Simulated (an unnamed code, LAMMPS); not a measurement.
# Glassy 63GeO2-37SiO2 (mol %) (105 atoms): where an added charge goes, part 2 of 4

Aim: add and remove one electron in glassy 63GeO2-37SiO2 (mol %) (105 atoms), with atoms held and relaxed, and read trapping energy and localisation.

unnamed code; Kohn-Sham DFT, PBE, PAW (set soft_1), plane waves.

The cell: 22 Ge, 13 Si and 70 O. The quench rate of 25 K/ps is many orders above laboratory rates. The starting topology of bonds comes from the classical model. Sampling is at Γ alone, for a cell whose shortest periodic width is 12 Å.

So far. Step 2 (Single point at the start): The r.m.s. force at the start is 0.77 eV/Å. Step 3 (Relaxation): The relaxation converged after 14 steps, 7.46 eV below its start, with a largest force component of 0.015 eV/Å.

**4. Single point at the relaxed geometry**

The electronic structure is read at the final geometry, in a run of its own.

Contents of input.yaml:

```yaml
crystal:
  lattice:
    - [11.88987, 0.0, 0.0]
    - [0.0, 11.88987, 0.0]
    - [0.0, 0.0, 11.88987]
  atoms:
    - { symbol: Ge, position: [0.72622, 0.35639, 0.48843] }
    - { symbol: Ge, position: [0.25693, 0.70273, 0.85819] }
    - { symbol: Ge, position: [0.2107, 0.91965, 0.66981] }
    - { symbol: Ge, position: [0.09573, 0.59592, 0.06653] }
    - { symbol: Ge, position: [0.21317, 0.17498, 0.6498] }
    - { symbol: Ge, position: [0.23395, 0.52335, 0.277] }
    [... 93 atom lines left out ...]
    - { symbol: O, position: [0.63821, 0.39569, 0.97124] }
    - { symbol: O, position: [0.74264, 0.36713, 0.34188] }
    - { symbol: O, position: [0.55838, 0.58035, 0.65888] }
    - { symbol: O, position: [0.91402, 0.01245, 0.77698] }
    - { symbol: O, position: [0.64094, 0.03885, 0.72162] }
    - { symbol: O, position: [0.29581, 0.58092, 0.77237] }
kpoints:
  mp_grid: { grid: [1, 1, 1] }
hamiltonian:
  xc: pbe
  pseudopotentials: { kind: paw, paw: { folder: soft_1 } }
scf:
  occupations: { method: fermi_dirac, width: 0.05 }
output:
  forces: true
  stress: true
  populations: true
  dos:
    method: { smearing: { sigma: 0.15 } }
    de: 0.1
    projected: { site_lists: { Ge: [Ge], O: [O], Si: [Si] } }
  eigenvalues: true
  write_density: true
  write_potential: true
  volumetric_format: npy
  elf: true
```

On the command line:

```bash
$ dft run input.yaml --threads 4 --pin off --max-ram 8192MiB --backend cpu --events-out ev --progress --plain --runs-dir out
```

Numbers of over 12 decimals in the logs are rounded to 6 here.

Output:

```text
[...]
Crystal: 105 atoms, lattice volume = 1680.859 Å³
Basis set: ecut = 420 eV, 32795 PW (Γ), exchange–correlation on 160×160×160 points (8 copies of the dense FFT grid, shifted against one another)
Bands: 495, of which v1, the nominal top of the filled ones, is band 390 counted from 1 (389 counted from 0)
Symmetry: 1 space group operations
[...]
k-points: 1
[...]
SCF iter   1: F=—  HF=-142545.543932 eV  |F-HF|=—  |Δ(HF+E_count)|=         —  Δρ=1.00e-1  dr2=1.29e2  ethr=3.10e-3  ⟨swp⟩=6.0  Hψ=1861  notcnv=0  defer=68
[...]
SCF iter  13: F=-142507.463094 eV  HF=-142507.463094 eV  |F-HF|=3.51e-8  |Δ(HF+E_count)|=   4.90e-8  Δρ=1.97e-6  dr2=5.74e-8  ethr=1.28e-11  ⟨swp⟩=19.0  Hψ=4452  notcnv=0
SCF 1 converged in 13 iterations: F = -142507.463094 eV  dr2 = 5.74e-8
[...]
WARN: The input density's exchange-correlation potential varies sharply where the density is thin. Do not read a vacuum level from v_tot or v_xc, or from such a field of the output density. On a cell that repeats whose density bears no net charge and no dipole along the vacuum's axis use v_es (v_loc + v_h of the components); [...]
SCF converged after 13 iterations
Free energy (F): -142507.463094 eV
[...]
Internal energy: -142507.463094 eV  (E = F + TS)
E sigma→0 (E₀):  -142507.463094 eV
Fermi energy:    3.011006 eV
[...]
--- Forces (eV/Å), atoms counted from 1 ---
  atom   1  Ge     0.00070383    -0.00201649    -0.00050854
  atom   2  Ge    -0.00611706    -0.00621338    -0.00519213
  atom   3  Ge     0.00210747     0.00242808    -0.00342343
  atom   4  Ge    -0.00773278    -0.00328609    -0.00184750
  atom   5  Ge    -0.00250037    -0.00075472    -0.00120284
  atom   6  Ge    -0.00204008    -0.00054338     0.00056025
  atom   7  Ge     0.00374071    -0.00147307     0.00171114
  atom   8  Ge     0.00998398    -0.00071868    -0.00135944
  atom   9  Ge    -0.00345671    -0.00080339    -0.00475603
  atom  10  Ge    -0.00860847     0.00478350     0.00239876
  atom  11  Ge     0.00198841     0.00154093    -0.00416223
  atom  12  Ge    -0.00391193    -0.00583759    -0.00574423
  atom  13  Ge     0.00220968    -0.00045785     0.00236491
  atom  14  Ge     0.00306947     0.00470946    -0.00009128
[...]
atom 104  O      0.00012402    -0.00264313    -0.00187374
  atom 105  O      0.00003472     0.00322233     0.00154044
  max |Σ_I F_I| component: 2.52e-5 eV/Å
--- Stress (GPa, compression-positive) ---
       -1.525577       0.844935       0.979301
        0.844936      -3.381245       1.006084
        0.979303       1.006086      -1.409777
  P = ⅓ Tr σ = -2.1055 GPa (-21.055 kbar)
--- Band table (eV) ---
[...]
--- Löwdin populations: 105 sites ---
  site symbol       q [e]
     0     Ge     12.4478
     1     Ge     12.4604
     2     Ge     12.4716
[...]
104      O      6.6761
  spilling = 0.008366 (of n_electrons = 780.000000)
```

Run time: 45 s. Hardware: 4 threads of Arm Neoverse V1, shared host; peak memory 2.5 GiB.

The program notes that the exchange-correlation potential is rough where the density is thin.

The run gave:

```
free energy                                      : -142507.4631 eV
free energy per atom                             : -1357.2139 eV/atom
SCF cycles                                       : 13
pressure                                         : -2.106 GPa
r.m.s. force component                           : 0.00336 eV/Å
longest force                                    : 0.01673 eV/Å
Fermi energy                                     : 3.011 eV
gap (highest filled to lowest empty level) : 2.824 eV
spilling of the projection                       : 0.008366
```

Löwdin charges by element (they lack the spilled electrons, 0.062 e an atom on average):

| element | coordination | atoms | mean charge (e) | spread | least | most |
| --- | --- | --- | --- | --- | --- | --- |
| Ge | all | 22 | 1.54 | 0.0118 | 1.52 | 1.57 |
| O | all | 70 | -0.707 | 0.0265 | -0.763 | -0.666 |
| Si | all | 13 | 1.71 | 0.0109 | 1.68 | 1.72 |

Charge against the make-up of the first shell:

| Ge neighbours of O | atoms | mean charge (e) |
| --- | --- | --- |
| 0 | 10 | -0.751 |
| 1 | 32 | -0.717 |
| 2 | 28 | -0.68 |

Density of states as counts of states in windows of 1 eV (from the Fermi level), total and the larger projections:

| from (eV) | to (eV) | total | O p | Ge p | Ge s |
| --- | --- | --- | --- | --- | --- |
| -10 | -9 | 17.6 | 9.8 | 0.5 | 4.1 |
| -9 | -8 | 18.3 | 10.9 | 0.9 | 3.2 |
| -8 | -7 | 17.4 | 11.3 | 1.4 | 1.6 |
| -7 | -6 | 38.6 | 28.5 | 5.0 | 0.4 |
| -6 | -5 | 37.8 | 28.4 | 6.5 | 0.1 |
| -5 | -4 | 29.1 | 22.8 | 1.9 | 0.2 |
| -4 | -3 | 76.6 | 67.1 | 3.1 | 0.3 |
| -3 | -2 | 109.0 | 102.7 | 1.8 | 0.2 |
| -2 | -1 | 65.3 | 63.6 | 0.4 | 0.1 |
| -1 | 1 | 0.0 | 0.0 | 0.0 | 0.0 |
| 1 | 2 | 2.0 | 0.4 | 0.1 | 0.9 |
| 2 | 3 | 7.4 | 1.9 | 0.7 | 3.1 |
| 3 | 4 | 11.5 | 3.0 | 1.4 | 4.4 |
| 4 | 5 | 14.0 | 3.7 | 2.0 | 4.7 |

Between -26 and -10 eV lie 370 more states.

The levels nearest the highest filled one (over half full), pooled over k-points and spins:

| level less the highest filled one (eV) | occupation |
| --- | --- |
| -0.151 | 2 |
| -0.114 | 2 |
| -0.0855 | 2 |
| -0.0729 | 2 |
| -0.0403 | 2 |
| 0 | 2 |
| 2.82 | 0 |
| 3.68 | 0 |
| 4.14 | 0 |
| 4.22 | 0 |
| 4.32 | 0 |
| 4.64 | 0 |

ELF in the ac plane at fractional y = 0.381, with atoms of Ge and Si and O within 0.2 Å of it. It is the smooth field of the valence electrons, not physical close to the nuclei.

Ten even steps from '0' (0.00) to '9' (0.84), each cell a mean:
```
223322258888620004898688410000001
677752499799730003689886311222113
689972488689620000134543223553323
478851147875200000001232223553121
223210013332235640036886311333111
531001333222479983168779720112345
995004777532697895279779830003788
897105888631599995247888510003896
974003687520378752343221001101699
320000244300022114898521125542245
555310000000000038977853246764224
999840000000000159988841125653259
659951000000000027897521123321169
888620000000000001232123443100158
554222332100000000000168888410013
222357887300000012100399679611233
522488799400000368741179899525888
832588698400002699984025664259858
940269996100002797896101222249879
720012331000002699984002465225899
101221000000000245420003577521243
025775210000000000000001345310000
036887520000000000146752011100000
013576322232100002699996200000000
```
Columns run along a (11.9 Å), rows up along c (11.9 Å). Atoms in or near the plane, at fractional coordinates: Ge at (0.95, 0.83), Si at (0.81, 0.22), O at (0.98, 0.69), O at (0.59, 0.53), O at (0.66, 0.74), O at (0.29, 0.91), O at (0.19, 0.28), O at (0.03, 0.47), O at (0.95, 0.24), O at (0.64, 0.97), O at (0.74, 0.34).

Electrostatic potential energy in the ac plane at fractional y = 0.381, with atoms of Ge and Si and O within 0.2 Å of it. With pseudopotentials it is smooth inside the atoms' cores, unlike the true potential.

Ten even steps from '0' (-34 eV) to '9' (10 eV), each cell a mean:
```
998611025679999999960017999999999
887741141016999999984247889998888
665787772006999999998755688986434
367899987557899999998755688874343
479999986433689999998657889874343
689999975333565589984003899986444
279999976444620047763003999998841
059999977778851155336568999999820
489999999999999885346899999999863
889999999999999988656888889998766
789999999999999998200564457888766
226999999999999999300433335888876
002899999999999999977633335899984
214899999999999999999864457899997
644579999999999999999985237999998
333367789999999999999982004899987
433440028999999998999995214678755
566750017999999852379998731125100
799997679999999820069998612303101
999999999999999975689998741126778
999999999999999999999999887778999
999999999999999999999999999999999
999876778999999999999999999999999
998731147899999999984358999999999
```
Columns run along a (11.9 Å; values clipped at the 3rd and 97th percentile), rows up along c (11.9 Å). Atoms in or near the plane, at fractional coordinates: Ge at (0.95, 0.83), Si at (0.81, 0.22), O at (0.98, 0.69), O at (0.59, 0.53), O at (0.66, 0.74), O at (0.29, 0.91), O at (0.19, 0.28), O at (0.03, 0.47), O at (0.95, 0.24), O at (0.64, 0.97), O at (0.74, 0.34).

Between filled and empty levels lie 2.82 eV (at Γ alone); a semilocal functional tends to put such gaps too low. In a disordered cell it changes from sample to sample, and tail or defect levels can set it. Mean Löwdin charges: Ge +1.54, O -0.71, Si +1.71 e (they miss 0.84 % of the electrons, so they add up to more than the cell's charge). The charge on O changes by +0.036 e for each Ge neighbour that takes the place of another kind, on average. The largest share in the top eV of filled states is O p (98 % of the projected weight), and in the lowest eV of empty states Ge s (46 % of the projected weight).

**5. An extra electron, atoms held**

The electron count changes by one with the atoms held: a vertical process, on a uniform background, with spin and a narrow Fermi–Dirac smearing. Its energy against the neutral cell hangs on the program's zero of potential.

Contents of input.yaml:

```yaml
crystal:
  lattice:
    - [11.88987, 0.0, 0.0]
    - [0.0, 11.88987, 0.0]
    - [0.0, 0.0, 11.88987]
  atoms:
    [... the 105 atom lines of step 4 ...]
total_charge: -1
kpoints:
  mp_grid: { grid: [1, 1, 1] }
hamiltonian:
  xc: pbe
  pseudopotentials: { kind: paw, paw: { folder: soft_1 } }
scf:
  occupations: { method: fermi_dirac, width: 0.01 }
  lower_state_search: "off"
output:
  forces: true
  stress: true
  populations: true
  dos:
    method: { smearing: { sigma: 0.15 } }
    de: 0.1
    projected: { site_lists: { Ge: [Ge], O: [O], Si: [Si] } }
  eigenvalues: true
  write_density: true
  write_potential: true
  volumetric_format: npy
magnetization:
  spin_polarized: true
  initial_magnetization: 1
```

Output:

```text
[...]
Crystal: 105 atoms, lattice volume = 1680.859 Å³
Basis set: ecut = 420 eV, 32795 PW (Γ), exchange–correlation on 160×160×160 points (8 copies of the dense FFT grid, shifted against one another)
Bands: 496, of which v1, the nominal top of the filled ones, is band 391 counted from 1 (390 counted from 0)
Symmetry: 1 space group operations
[...]
k-points: 1
[...]
Starting moments: Σ|m| = 1 μB on 105 of 105 sites
[...]
SCF iter   1: F=—  HF=-142538.276570 eV  |F-HF|=—  |Δ(HF+E_count)|=         —  Δρ=4.92e-2 (↑4.80e-2 ↓4.92e-2)  dr2=1.23e2  dr2_m=3.57e-2  M=1.000 μB ∫|m|=1.079 μB  β_m=1.00  ethr=3.10e-3  ⟨swp⟩=6.0  Hψ=3724  notcnv=0  defer=136
[...]
spin=Collinear: Resta preconditioning applied to the charge; magnetization (m = ρ↑ − ρ↓) channel mixes plain (no charge-response kernel on spin).
SCF iter   2: F=—  HF=-142512.369144 eV  |F-HF|=—  |Δ(HF+E_count)|=         —  Δρ=2.73e-2 (↑2.72e-2 ↓2.73e-2)  dr2=3.60e1  dr2_m=7.86e-4  M=0.983 μB ∫|m|=1.110 μB  β_m=0.30  ethr=3.10e-3  ⟨swp⟩=2.5  Hψ=1630  notcnv=0  defer=202
[...]
SCF iter   8: F=—  HF=-142502.973534 eV  |F-HF|=—  |Δ(HF+E_count)|=   1.47e-3  Δρ=1.72e-4 (↑1.72e-4 ↓1.67e-4)  dr2=1.07e-3  dr2_m=1.33e-4  M=0.956 μB ∫|m|=1.090 μB  β_m=0.30  ethr=4.84e-7  ⟨swp⟩=6.0  Hψ=1942  notcnv=0  defer=200
[...]
spin-set hold released at iteration 8 (site moments contracting): the magnetisation degrees of freedom join the quasi-Newton model from the next iteration; the mixer history was flushed
SCF iter   9: F=—  HF=-142502.974317 eV  |F-HF|=—  |Δ(HF+E_count)|=   7.82e-4  Δρ=1.29e-4 (↑1.29e-4 ↓1.23e-4)  dr2=6.23e-4  dr2_m=7.55e-5  M=0.956 μB ∫|m|=1.090 μB  β_m=0.65  ethr=1.37e-7  ⟨swp⟩=1.5  Hψ=793  notcnv=0  defer=200
[...]
SCF iter  15: F=-142502.975695 eV  HF=-142502.975695 eV  |F-HF|=9.08e-9  |Δ(HF+E_count)|=   4.74e-9  Δρ=5.39e-7 (↑5.39e-7 ↓5.03e-7)  dr2=1.51e-8  dr2_m=1.52e-10  M=0.954 μB ∫|m|=1.091 μB  ethr=7.53e-12  ⟨swp⟩=7.0  Hψ=5659  notcnv=0
SCF 1 converged in 15 iterations: F = -142502.975695 eV  dr2 = 1.51e-8
[...]
SCF converged after 15 iterations
Magnetization: 0.9542 μB (390.9771 up, 390.0229 down)
Absolute magnetization: 1.0232 μB (∫|ρ↑−ρ↓|, with the PAW one-centre terms)
[...]
Per-site moments (μB) at R_I (Å): [(0.000715207, 0.725178), (0.020857, 0.724401), (0.00562579, 0.720929), (0.00637888, 0.730295), (0.013914, 0.738352), [...]
Free energy (F): -142502.975695 eV
[...]
Internal energy: -142502.973512 eV  (E = F + TS)
E sigma→0 (E₀):  -142502.974604 eV
Entropy (-TS):   -0.002183 eV (-0.021 meV/atom)
Fermi energy:    4.588561 eV
[...]
--- Forces (eV/Å), atoms counted from 1 ---
  atom   1  Ge    -0.07462837     0.05179938     0.08634587
  atom   2  Ge     0.30429331    -0.19384576    -0.06607477
  atom   3  Ge     0.14524898    -0.06711530     0.30200689
  atom   4  Ge     0.04384591     0.12985892    -0.38122581
  atom   5  Ge     0.16633427     0.14228837     0.16005969
  atom   6  Ge    -0.07092773     0.11779402    -0.06296541
  atom   7  Ge    -0.24902258    -0.04559906     0.07534118
  atom   8  Ge    -0.01009692     0.13740534     0.02978824
  atom   9  Ge     0.12035064    -0.02873374     0.04842518
  atom  10  Ge    -0.06934012    -0.11599959    -0.17093682
  atom  11  Ge    -0.01901169     0.01314473     0.00330685
  atom  12  Ge     0.02672249     0.00110885    -0.01133623
  atom  13  Ge    -0.37781862     0.37222173    -0.33136454
  atom  14  Ge     0.04736107     0.04630655    -0.13187374
[...]
atom 104  O      0.09398072     0.03508714    -0.06821058
  atom 105  O      0.01373535    -0.12194734    -0.05151770
  max |Σ_I F_I| component: 1.51e-5 eV/Å
--- Stress (GPa, compression-positive) ---
       -0.946615       0.829217       0.912273
        0.829219      -2.586498       1.045558
        0.912275       1.045559      -0.798498
  P = ⅓ Tr σ = -1.4439 GPa (-14.439 kbar)
--- Band table (eV) ---
[...]
--- Löwdin populations: 105 sites ---
  site symbol       q [e]    m [muB]
     0     Ge     12.4564     0.0042
     1     Ge     12.5236     0.0770
     2     Ge     12.5004     0.0264
[...]
104      O      6.6882     0.0242
  spilling = 0.008393 (of n_electrons = 781.000000)
```

Elapsed: 1.7 min, on 4 threads; peak memory 4.2 GiB.

An extra electron, atoms held: the energy stands 4.49 eV above that of the reference, with a moment of 0.95 μB.

The levels nearest the highest filled one (over half full), pooled over k-points and spins:

| level less the highest filled one (eV) | occupation |
| --- | --- |
| -2.87 | 1 |
| -2.86 | 1 |
| -2.83 | 1 |
| 0 | 0.977 |
| 0.0751 | 0.023 |
| 0.815 | 0 |
| 0.902 | 0 |
| 1.20 | 0 |

Spin density in the ac plane at fractional y = 0.381, with atoms of Ge and Si and O within 0.2 Å of it.

Values in units of 1e-2 e/Å³, 13 rows by 16 columns, each cell a mean:
```
 0.0  0.0  0.0  0.1  0.4  0.1  0.0  0.0  0.0  0.0  0.3  0.0  0.0  0.0  0.1  0.1
 0.0  0.1  0.0  0.1  1.3  0.1  0.0  0.0  0.0  0.0  0.0  0.0  0.0  0.0  0.2  0.1
 0.0  0.0  0.1  0.3  0.5  0.2  0.0  0.0  0.0  0.0  0.2  0.0  0.0  0.0  0.1 -0.1
 0.1  0.0  0.1  0.2  0.6  0.5  0.4  0.4  0.2  0.1  0.4  0.0  0.0  0.0  0.0  0.1
 0.0  0.0  0.0  0.0  0.0  0.1  0.1  0.0  0.2  0.1  0.0  0.0  0.0  0.0  0.0  0.0
 0.0  0.0  0.0  0.0  0.0  0.0  0.0  0.0  0.0  0.1  0.1  0.0  0.0  0.0  0.0  0.0
 0.1  0.0  0.0  0.0  0.0  0.0  0.0  0.0  0.0  0.0  0.0  0.0  0.0  0.0  0.0  0.0
 0.0  0.0  0.0  0.0  0.0  0.0  0.0  0.0  0.0  0.0  0.0  0.0  0.0  0.0  0.0  0.0
 0.0  0.0  0.0  0.0  0.0  0.0  0.0  0.0  0.0  0.0  0.0  0.1  0.1  0.0  0.0  0.0
 0.0  0.0  0.2  0.0  0.0  0.0  0.0  0.0  0.1  0.0  0.0  0.0  0.0  0.0  0.0  0.2
 0.0  0.0  0.0  0.0  0.0  0.0  0.0  0.0  0.0  0.0  0.0  0.0  0.0  0.0  0.0  0.0
 0.0  0.0  0.1  0.1  0.0  0.0  0.0  0.0  0.0  0.0  0.0  0.0  0.0  0.0  0.0  0.0
 0.0  0.0  0.1  0.2  0.1  0.0  0.0  0.0  0.0  0.0  0.0  0.0  0.0  0.0  0.0  0.0
```
Columns run along a (11.9 Å), rows up along c (11.9 Å). Atoms in or near the plane, at fractional coordinates: Ge at (0.95, 0.83), Si at (0.81, 0.22), O at (0.98, 0.69), O at (0.59, 0.53), O at (0.66, 0.74), O at (0.29, 0.91), O at (0.19, 0.28), O at (0.03, 0.47), O at (0.95, 0.24), O at (0.64, 0.97), O at (0.74, 0.34).

[end of part 2 of 4]

[Logs are printed without paths, hosts, clocks, repeated set-up lines and the standing remarks that a program may print on its own settings, such as how far it seeks lower states.]

[Hosts, paths, dates, database ids (printed as entryN), source tags and the programs' standing remarks are cut or masked in the printed files.]
